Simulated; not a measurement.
# InS (GaSe type monolayer): band gap by G0W0 on PBE, part 2 of 2

Aim: the quasiparticle gap of InS (GaSe type monolayer), starting from PBE.

PBE, then G0W0 on it, plane waves, PAW. Known limits of the many-body steps: finite bands, screening cutoff and k mesh; no spin-orbit coupling in G0W0; d shells not analysed; screening cutoff under 40 eV in some runs.

So far. Step 2 (Relaxation): The program's warnings for this run: xc potential rough in thin density. Step 3 (The PBE band structure): Over mesh and path the gap is 1.854 eV, from k = (0.100, 0.100, 0.000) to k = Γ. The least direct gap found is 1.942 eV, at k = Γ. On the 6×6×1 mesh alone the same run gives 1.857 eV, so that mesh misses an edge of PBE: 1.857 − 1.854 = +0.003 eV.

### 4. G0W0 on the 6×6×1 mesh

G0W0 replaces the xc potential by a self-energy built once from the orbitals of the start. Levels are corrected in the window of bands that the input names, at points of the mesh.

This step: G0W0 on PBE, plane waves, PAW; PAW set soft_1.

Contents of input.yaml:

```yaml
crystal:
  lattice:
    - [3.8746900943, 0.0, 0.0]
    - [-1.9373450472, 3.3555800535, 0.0]
    - [0.0, 0.0, 33.6]
  atoms:
    - { symbol: In, position: [0.3333333333, 0.6666666667, 0.5416468838] }
    - { symbol: In, position: [0.3333333333, 0.6666666667, 0.4583531162] }
    - { symbol: S, position: [0.6666666667, 0.3333333333, 0.5771880824] }
    - { symbol: S, position: [0.6666666667, 0.3333333333, 0.4228119176] }
  periodic: [true, true, false]
kpoints:
  mp_grid: { grid: [6, 6, 1] }
hamiltonian:
  xc: pbe
  pseudopotentials: { kind: paw, paw: { folder: soft_1 } }
scf:
  occupations: { method: fixed }
  convergence: { dr2_threshold: 1.0e-10 }
gw:
  n_empty_bands: 350
  ecut_chi: 50.0
  qp_bands: [v2, c2]
  qp_kpoints: band_edges
  screening: { model: contour_deformation }
```

Command:

```bash
> dft run input.yaml --threads 8 --pin off --max-ram 17510MiB --backend cpu --events-out ev --progress --plain --runs-dir out
```

Numbers of over 12 decimals in the logs are rounded to 6 here.

The program printed:

```text
[...]
Crystal: 4 atoms, lattice volume = 436.862 Å³
Basis set: ecut = 420 eV, 8657 PW (Γ)
Bands: 23, of which v1, the nominal top of the filled ones, is band 19 counted from 1 (18 counted from 0)
Symmetry: 12 space group operations
[...]
k-points: 7 of 36 (time reversal used)
[...]
SCF iter   1: F=—  HF=-13002.889012 eV  |F-HF|=—  |Δ(HF+E_count)|=         —  Δρ=1.88e-2  dr2=3.30e0  ethr=3.10e-3  ⟨swp⟩=7.3  Hψ=909  notcnv=0  defer=14
[...]
SCF iter  11: F=-13002.066605 eV  HF=-13002.066605 eV  |F-HF|=2.73e-11  |Δ(HF+E_count)|=  3.82e-11  Δρ=4.05e-8  dr2=1.34e-11  ethr=1.00e-12  ⟨swp⟩=15.0  Hψ=1007  notcnv=0
SCF 1 converged in 11 iterations: F = -13002.066605 eV  dr2 = 1.34e-11
[...]
G₀W₀ screening: q 1/7
[... further progress lines ...]
SCF converged after 11 iterations
Free energy (F): -13002.066605 eV
[...]
Internal energy: -13002.066605 eV  (E = F + TS)
E sigma→0 (E₀):  -13002.066605 eV
Fermi energy:    -6.407389 eV
[...]
--- Band table (eV; the first three rows and the last of 7) ---
  k-point 0: bands = [... 15 lower, -7.1193, -7.0579, -7.0579, -6.4925, -4.5500, -3.1141, -0.7844, -0.7844]
  k-point 1: bands = [... 15 lower, -7.9812, -7.4052, -7.3133, -6.4074, -3.7010, -2.4524, -1.6391, -0.6908]
  k-point 2: bands = [... 15 lower, -8.1856, -7.9009, -7.7603, -6.6648, -3.6524, -3.4159, -1.6144, -1.1932]
  k-point 6: bands = [... 15 lower, -9.3508, -8.1883, -7.7791, -7.2946, -3.6757, -2.8666, -2.1400, -1.0937]
--- G₀W₀: contour deformation, 6 samples at zero and on the imaginary axis and 2 off it, 36 q-points, 350 empty bands' worth ---
  eigenvalues of the whole cell's RPA ε∞ on this k-mesh (on a slab, of 1 + 4πα/V) = 1.1962, 2.4046, 2.4046; static W/v taken at q = 0 is 0.584750
  gw.qp_kpoints: band_edges: 7 of 7 stored k-points solved, in 1 pass; an edge of the gap read off the rows below is read off those points alone
    ik  band        ε_KS         Σx   Σc(E_QP)       V_xc       Z   E_QP_lin       E_QP  E_QP is
     0    18     -7.0579   -18.7064     2.1872   -16.0689  0.7396    -7.5127    -7.5081  root
     0    19     -6.4925   -15.9735     1.6473   -13.7637  0.7465    -7.0621    -7.0550  root
     0    20     -4.5500    -9.8813    -2.8614   -13.5242  0.7801    -3.7585    -3.7685  root
     0    21     -3.1141    -7.9305    -3.4482   -12.1540  0.7851    -2.3277    -2.3387  root
     1    18     -7.3133   -18.5136     2.2551   -15.7751  0.7371    -7.8024    -7.7967  root
     1    19     -6.4074   -16.1734     1.6333   -13.9896  0.7486    -6.9644    -6.9578  root
     1    20     -3.7010   -10.5234    -3.0589   -14.4953  0.7694    -2.7713    -2.7881  root
     1    21     -2.4524    -7.4734    -3.5870   -11.8409  0.7766    -1.6574    -1.6718  root
     2    18     -7.7603   -18.2354     2.3917   -15.3099  0.7317    -8.3018    -8.2940  root
     2    19     -6.6648   -16.1299     1.6058   -13.9560  0.7503    -7.2400    -7.2328  root
     2    20     -3.6524    -7.2503    -3.1509   -11.0013  0.7846    -3.0453    -3.0523  root
     2    21     -3.4159   -10.1679    -3.2933   -14.4419  0.7709    -2.4143    -2.4352  root
     3    18     -7.9604   -18.1206     2.4540   -15.1135  0.7291    -8.5220    -8.5134  root
     3    19     -7.2194   -15.3165     1.5747   -13.0989  0.7513    -7.8722    -7.8623  root
     3    20     -3.9708    -8.0227    -2.9179   -11.5128  0.7808    -3.3925    -3.3985  root
     3    21     -3.6490    -9.7726    -3.2435   -13.9676  0.7772    -2.6793    -2.6975  root
     4    18     -7.9595   -17.9433     2.4032   -14.9818  0.7284    -8.5267    -8.5177  root
     4    19     -6.4903   -16.3143     1.6193   -14.1471  0.7499    -7.0446    -7.0382  root
     4    20     -3.1179   -10.8445    -3.3409   -15.2211  0.7617    -2.0563    -2.0821  root
     4    21     -2.8004    -7.6675    -3.3324   -11.6866  0.7743    -2.1025    -2.1137  root
     5    18     -7.9070   -17.5468     2.6982   -14.2541  0.7081    -8.5140    -8.5014  root
     5    19     -7.0079   -15.7297     1.5782   -13.5429  0.7522    -7.6250    -7.6165  root
     5    20     -3.5176    -7.9373    -3.0070   -11.5317  0.7769    -2.9233    -2.9302  root
     5    21     -3.1222   -10.3572    -3.3646   -14.7577  0.7683    -2.0617    -2.0864  root
     6    18     -7.7791   -17.6217     2.6920   -14.3444  0.7101    -8.3779    -8.3645  root
     6    19     -7.2946   -15.1387     1.4157   -13.0699  0.7601    -7.9570    -7.9476  root
     6    20     -3.6757    -7.2372    -2.9823   -10.7410  0.7814    -3.1490    -3.1543  root
     6    21     -2.8666   -10.4528    -3.4774   -15.0048  0.7663    -1.7634    -1.7920  root
```

Run time: 97 s. Hardware: 8 threads of Arm Neoverse V2, shared host; peak memory 6.2 GiB; 12 min of CPU time.

Numbers from this step:

```yaml
bands_summed: 369
plane_waves_in_the_screening_matrix: 339
q_points_in_the_mesh: 36
g0w0_gap_over_the_corrected_points: 3.189 eV
k_of_the_valence_top: 0, 0.1667, 0
k_of_the_conduction_bottom: 0, 0, 0
starting_gap_on_the_mesh: 1.857 eV
z_at_the_valence_top: 0.7486
z_at_the_conduction_bottom: 0.7801
least_direct_g0w0_gap_over_the_corrected_points: 3.286 eV
```

Over all 7 irreducible mesh points the G0W0 gap is 3.189 eV, from k = (0.000, 0.167, 0.000) to k = Γ. The PBE gap of this run on the mesh is 1.857 eV. The two states that bound the G0W0 gap lie that far apart at the start, so the correction of the gap is 3.189 − 1.857 = +1.332 eV.

Labels follow the order of the start: v1 is the top filled band, c1 the lowest empty one; levels that stay degenerate share a row, the window can cut a multiplet, doubted levels are not marked in this list, bands outside the window were not corrected, and the list may be a part of the corrected levels. Levels before and after the correction, in eV, zero at the valence-band top of each column:

```
           conduction bottom  valence top
Kohn-Sham               1.86         0.00
     G0W0               3.19         0.00
```

```
                    level  occupation  energy (eV)
Kohn-Sham            Γ v2           2       -0.650
Kohn-Sham            Γ v1           2       -0.085
Kohn-Sham            Γ c1           0        1.857
Kohn-Sham            Γ c2           0        3.293
Kohn-Sham  (0 0.167 0) v2           2       -0.906
Kohn-Sham  (0 0.167 0) v1           2        0.000
Kohn-Sham  (0 0.167 0) c1           0        2.706
Kohn-Sham  (0 0.167 0) c2           0        3.955
     G0W0            Γ v2           2       -0.550
     G0W0            Γ v1           2       -0.097
     G0W0            Γ c1           0        3.189
     G0W0            Γ c2           0        4.619
     G0W0  (0 0.167 0) v2           2       -0.839
     G0W0  (0 0.167 0) v1           2        0.000
     G0W0  (0 0.167 0) c1           0        4.170
     G0W0  (0 0.167 0) c2           0        5.286
```

The parts of the quasiparticle energy for the two states that bound the G0W0 gap, in eV on the run's own scale (QP = start + Σx + Σc − Vxc, with Σc at the quasiparticle energy):

```csv
edge,k,band,start,Σx,Σc,Vxc,Z,QP
valence top,"(0.000, 0.167, 0.000)",19,−6.407,−16.173,1.633,−13.990,0.749,−6.958
conduction bottom,Γ,20,−4.550,−9.881,−2.861,−13.524,0.780,−3.768
```

### 5. Spin-orbit coupling

This run has two-component orbitals with spin-orbit coupling.

This step: DFT, PBE with spin-orbit coupling, plane waves, PAW; PAW set soft_1.

Contents of input.yaml:

```yaml
crystal:
  lattice:
    - [3.8746900943, 0.0, 0.0]
    - [-1.9373450472, 3.3555800535, 0.0]
    - [0.0, 0.0, 33.6]
  atoms:
    - { symbol: In, position: [0.3333333333, 0.6666666667, 0.5416468838] }
    - { symbol: In, position: [0.3333333333, 0.6666666667, 0.4583531162] }
    - { symbol: S, position: [0.6666666667, 0.3333333333, 0.5771880824] }
    - { symbol: S, position: [0.6666666667, 0.3333333333, 0.4228119176] }
  periodic: [true, true, false]
kpoints:
  mp_grid: { grid: [6, 6, 1] }
  band_path:
    path:
      - [0.0, 0.0, 0.0]
      - [0.5, 0.0, 0.0]
      - [0.3333333333, 0.3333333333, 0.0]
      - [0.1, 0.1, 0.0]
    npoints: 1
hamiltonian:
  xc: pbe
  pseudopotentials: { kind: paw_fr, paw: { folder: soft_1 } }
scf:
  occupations: { method: fixed }
  n_extra_bands: 10
magnetization:
  noncollinear: true
  spin_orbit: true
output:
  eigenvalues: true
  forces: true
  stress: true
```

The program printed:

```text
[...]
non-collinear run that drives no moment, with spin-orbit: no starting moment large enough to seed its density (crystal.atoms[].spin), no starting occupations that ask for one, no magnetisation constraint and no magnetic field, so the semilocal B_xc is pinned to zero
Crystal: 4 atoms, lattice volume = 436.862 Å³
Basis set: ecut = 420 eV, 8657 PW (Γ), exchange–correlation on 54×54×450 points (8 copies of the dense FFT grid, shifted against one another)
Bands: 48, of which v1, the nominal top of the filled ones, is band 38 counted from 1 (37 counted from 0)
Symmetry: 12 space group operations + 12 with time reversal
[...]
k-points: 7 of 36 (time reversal used)
Projection manifold: j_resolved (fully-relativistic pseudo-atomic orbitals)
[...]
SCF iter   1: F=—  HF=-13006.723080 eV  |F-HF|=—  |Δ(HF+E_count)|=         —  Δρ=1.88e-2  dr2=3.26e0  dr2_m=0.00e0 (ungated)  ethr=3.10e-3  |M|=0.00e0 ∫|m|=0.00e0 μB  |m|>n=0.0e0 m-floor=0.0e0 τ_xc=0.0e0  β_m=0.30  ⟨swp⟩=7.9  Hψ=1928  notcnv=0  defer=42
[...]
spin=Noncollinear: Resta preconditioning applied to the charge; magnetization (m_x, m_y, m_z) channels mix plain (no charge-response kernel on spin).
SCF iter   2: F=—  HF=-13005.995207 eV  |F-HF|=—  |Δ(HF+E_count)|=   7.28e-1  Δρ=1.01e-2  dr2=4.97e-1  dr2_m=0.00e0 (ungated)  ethr=3.10e-3  |M|=0.00e0 ∫|m|=0.00e0 μB  |m|>n=0.0e0 m-floor=0.0e0 τ_xc=0.0e0  β_m=0.37  ⟨swp⟩=4.4  Hψ=651  notcnv=0  defer=42
[...]
SCF iter   9: F=-13005.914398 eV  HF=-13005.914398 eV  |F-HF|=7.57e-10  |Δ(HF+E_count)|=   8.42e-8  Δρ=1.15e-6  dr2=4.98e-9  dr2_m=0.00e0 (ungated)  ethr=2.63e-10  |M|=0.00e0 ∫|m|=0.00e0 μB  |m|>n=0.0e0 m-floor=0.0e0 τ_xc=0.0e0  ⟨swp⟩=27.1  Hψ=2892  notcnv=0
SCF 1 converged in 9 iterations: F = -13005.914398 eV  dr2 = 4.98e-9
[...]
SCF converged after 9 iterations
Magnetization: |M| = 0.0000 μB,  M = (+0.0000, +0.0000, +0.0000) μB
Absolute magnetization: 0.0000 μB (∫|m|)
  site 0: m = (+0.0000, +0.0000, +0.0000) μB, |m| = 0.0000 μB  (R = 1.05 Å)
  site 1: m = (+0.0000, +0.0000, +0.0000) μB, |m| = 0.0000 μB  (R = 1.05 Å)
  site 2: m = (+0.0000, +0.0000, +0.0000) μB, |m| = 0.0000 μB  (R = 1.05 Å)
  site 3: m = (+0.0000, +0.0000, +0.0000) μB, |m| = 0.0000 μB  (R = 1.05 Å)
Free energy (F): -13005.914398 eV
[...]
Internal energy: -13005.914398 eV  (E = F + TS)
E sigma→0 (E₀):  -13005.914398 eV
Fermi energy:    -6.404863 eV
[...]
--- Forces (eV/Å), atoms counted from 1 ---
  atom   1  In    -0.00000000     0.00000000     0.05619074
  atom   2  In    -0.00000000     0.00000000    -0.05619074
  atom   3  S      0.00000000    -0.00000000     0.06085757
  atom   4  S      0.00000000    -0.00000000    -0.06085757
  max |Σ_I F_I| component: 7.40e-17 eV/Å
--- 2D stress c σ (N/m, compression-positive) ---
        1.078582       0.000000       0.000000
        0.000000       1.078582       0.000000
        0.000000       0.000000       0.000000
  P = ½ c Tr σ = 1.0786 N/m
--- Band table (eV; the first three rows and the last of 7) ---
  k-point 0: bands = [... 34 lower, -7.0197, -7.0197, -6.4863, -6.4863, -4.5462, -4.5462, -3.1237, -3.1237, ... 6 higher]
  k-point 1: bands = [... 34 lower, -7.3140, -7.3140, -6.4049, -6.4049, -3.6967, -3.6967, -2.4646, -2.4646, ... 6 higher]
  k-point 2: bands = [... 34 lower, -7.7612, -7.7612, -6.6627, -6.6627, -3.6529, -3.6529, -3.4109, -3.4109, ... 6 higher]
  k-point 6: bands = [... 34 lower, -7.8019, -7.7608, -7.3022, -7.2829, -3.7105, -3.6323, -2.8767, -2.8465, ... 6 higher]
  ° read free of the cell's end (the report's vacuum.weakly_bound_levels)
```

It took 9.9 s on 8 threads; peak memory 2.3 GiB.

This step gave:

```yaml
gap: 1.854 eV
valence_top_at: k = (0.100, 0.100, 0.000)
conduction_bottom_at: Γ
least_direct_gap: 1.940 eV
cell_height: 33.6 Å
thickness_between_outer_atoms: 5.187 Å
ionisation_potential_top_face: 6.400 eV
electron_affinity_top_face: 4.546 eV
```

Over mesh and listed points the gap is 1.854 eV, from k = (0.100, 0.100, 0.000) to k = Γ. The least direct gap found is 1.940 eV, at k = Γ. On the 6×6×1 mesh alone the same run gives 1.859 eV, so that mesh misses an edge of PBE+SOC: 1.859 − 1.854 = +0.005 eV. PBE+SOC against PBE: 1.854 − 1.854 = +0.000 eV, with the same mesh, set of files (read in its fully relativistic form for the spin-orbit run) and cutoff, and both edges at the same k points. The spin-orbit run sees mesh and listed points alone, so its gap is an upper bound: the coupling can move an edge off these points, the more so as this crystal has no centre of inversion, and the change over the zone, its sign included where it is small, is not known.

### 6. Side by side

Each gap is the least one over the points named; times are wall times on shared hosts, not benchmarks. A G0W0 time includes the run's own self-consistent start. Runs with listed points see these and the mesh alone, so an edge that moves elsewhere is missed. Rows marked * are further runs, not shown as steps, whose inputs differ from the G0W0 step on the same start in the columns given; solver thresholds can differ too.

```csv
level,mesh,"files, cutoff","bands summed, screening",points,gap (eV),valence top,conduction bottom,least direct gap (eV),time
PBE,6×6×1,"soft_1 PAW, 420 eV",-,mesh and path,1.854,"(0.100, 0.100, 0.000)",Γ,1.942,3.2 s
PBE+SOC,6×6×1,"soft_1 PAW, 420 eV",-,mesh and listed points,1.854,"(0.100, 0.100, 0.000)",Γ,1.940,9.9 s
G0W0@PBE*,6×6×1,"soft_1 PAW, 420 eV","165, 28 eV",all 7 irreducible mesh points,3.202,"(0.000, 0.167, 0.000)",Γ,3.319,25 s
G0W0@PBE,6×6×1,"soft_1 PAW, 420 eV","369, 50 eV",all 7 irreducible mesh points,3.189,"(0.000, 0.167, 0.000)",Γ,3.286,97 s
```

### 7. Summary of results

| Quantity | Value |
| --- | --- |
| PBE gap over mesh and path | 1.854 eV, from k = (0.100, 0.100, 0.000) to k = Γ |
| G0W0@PBE gap over all 7 irreducible mesh points | 3.189 eV, from k = (0.000, 0.167, 0.000) to k = Γ |
| PBE+SOC gap over mesh and listed points | 1.854 eV |
| GW settings | 6×6×1 mesh, 350 empty bands, screening to 50 eV, PAW set soft_1 files |
| known limits | finite bands, screening cutoff and k mesh; no spin-orbit coupling in G0W0; d shells not analysed; screening cutoff under 40 eV in some runs |

What this shows: Over all 7 irreducible mesh points the G0W0 gap is 3.189 eV, from k = (0.000, 0.167, 0.000) to k = Γ. The PBE gap of this run on the mesh is 1.857 eV. The two states that bound the G0W0 gap lie that far apart at the start, so the correction of the gap is 3.189 − 1.857 = +1.332 eV. The valence state moves by −6.958 − (−6.407) = −0.551 eV and the conduction state by −3.768 − (−4.550) = +0.782 eV, on the run's own scale; with 165 bands the edge states move by −0.319 and +1.025 eV, so the split between the edges depends on the bands and cutoff. Over mesh and path, PBE puts the valence top at k = (0.100, 0.100, 0.000), where no G0W0 correction was computed. The G0W0 gap over the whole zone is therefore not known from this run; at its settings it can only be equal to or under the 3.189 eV found, and no correction is carried over from another point. For the start itself the gap is 1.854 eV over mesh and path and 1.857 eV on the mesh of the G0W0 run. From 165 bands and 28 eV to 369 bands and 50 eV the gap moves by 3.189 − 3.202 = −0.013 eV; bands and screening cutoff rise together, so their parts are not told apart. Two runs can't test a law of convergence, so the limit is not known. PBE+SOC against PBE: 1.854 − 1.854 = +0.000 eV, with the same mesh, set of files (read in its fully relativistic form for the spin-orbit run) and cutoff, and both edges at the same k points. The spin-orbit run sees mesh and listed points alone, so its gap is an upper bound: the coupling can move an edge off these points, the more so as this crystal has no centre of inversion, and the change over the zone, its sign included where it is small, is not known. What spin-orbit coupling does to the G0W0 levels was not computed, so no sum with the G0W0 gap is formed. The G0W0 runs are scalar-relativistic. One-shot GW is known to converge slowly in bands for compounds with shallow d shells. The cell holds In; the filling of the d shell and its place against the gap were not analysed here. No pair of G0W0 runs that differ in the mesh alone is shown (6×6×1 is a supercell whose nearest images lie 23 Å apart), so the error from the mesh is not known here. G0W0 is shown with one set of atomic data (soft_1 PAW), so the error from the files is not known here. A screening cutoff under 40 eV is crude: G0W0@PBE with 165 bands at 28 eV.

[Paths, hosts, dates, memory and timing lines, banners, echoed tables and standing remarks are left out of the program output.]

[Logs are printed without paths, hosts, clocks, repeated set-up lines and the standing remarks that a program may print on its own settings, such as how far it seeks lower states.]

[Runs of the session that timed out or met a known fault of the program may be left out.]

[Cells called generated may have been cut or substituted from an entry of the Crystallography Open Database or the Materials Project.]

[Hosts, paths, dates, database ids (printed as entryN), source tags and the programs' standing remarks are cut or masked in the printed files.]
